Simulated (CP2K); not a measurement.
Consider 2-vinylpyrimidine at its PBE geometry (Å).

```xyz
14

C    -2.7269    0.6240    0.0109
C    -1.8474   -0.3565   -0.2408
C    -0.3899   -0.2253   -0.1002
N     0.1255    0.9695    0.2776
C     1.4551    1.0360    0.3909
C     2.2883   -0.0574    0.1390
C     1.6581   -1.2405   -0.2440
N     0.3264   -1.3432   -0.3683
H    -2.3859    1.6053    0.3401
H    -3.7974    0.4612   -0.1067
H    -2.1769   -1.3430   -0.5695
H     1.8672    2.0021    0.6955
H     3.3701    0.0115    0.2374
H     2.2338   -2.1438   -0.4619
```

Method: CP2K XAS_TDP, all-electron GAPW, PBEh(45%), aug-cc-pVDZ, TDA, no relativity.

Predict the bright core excitations at the C K edge.

Leading lines: C1 280.26 eV, C2 280.76 eV, C3 282.12 eV, C5 281.55 eV and C6 281.33 eV. The leading line of an atom is its first one with 35 % of the strongest within 2.5 eV of its lowest line over the strength cut. 

The first six lines of each atom with a strength over 0.0015:

```csv
atom,energy (eV),states,"strength, one atom"
C1 (bonded to C and 2 H),280.26,1,0.0502
,284.37,1,0.0074
,284.99,1,0.0130
,285.09,1,0.0034
,285.80,1,0.0030
,285.88,1,0.0055
C2 (bonded to 2 C and H),280.76,1,0.0370
,283.91,1,0.0189
,284.53,1,0.0104
,285.24,1,0.0023
,286.01,1,0.0016
,286.37,1,0.0027
C3 (bonded to C and 2 N),282.12,1,0.0553
,286.48,1,0.0108
,289.02,1,0.0034
,289.03,1,0.0045
,289.38,1,0.0038
,289.47,1,0.0020
"C5 (bonded to C, N and H)",281.55,1,0.0590
,285.57,1,0.0123
,286.65,1,0.0030
,286.99,1,0.0050
,287.40,1,0.0030
,288.20,1,0.0022
C6 (bonded to 2 C and H),281.33,1,0.0464
,284.37,1,0.0121
,285.65,1,0.0098
,285.73,1,0.0036
,286.33,1,0.0016
,287.02,1,0.0052
```

Lines are vertical, at one geometry, with no vibrational structure. Without a correction of the core level, line positions, and the gaps between valence and Rydberg lines, follow the share of exact exchange. At this level such K lines come out 3 to 6 eV under measured ones. Atoms with the same bonds but other surroundings in this conformer are left out. These values hold no scalar relativity, about 0.1 eV for C 1s. Rydberg lines, and the discretised continuum above threshold, depend on the basis and the box.

Cost of the run (CP2K, core-level spectrum, PBEh(45%), all-electron, C6H6N2, 14 atoms, basis aug-cc-pVDZ): 2.5 min of wall time on 2 threads of Arm Neoverse V2, shared host.

[Banner, clock and machine lines of the logs are left out without a mark of their own.]

[Logs are printed without paths, hosts, clocks, repeated set-up lines and the standing remarks that a program may print on its own settings, such as how far it seeks lower states.]

[Hosts, paths, dates, database ids (printed as entryN), source tags and the programs' standing remarks are cut or masked in the printed files.]
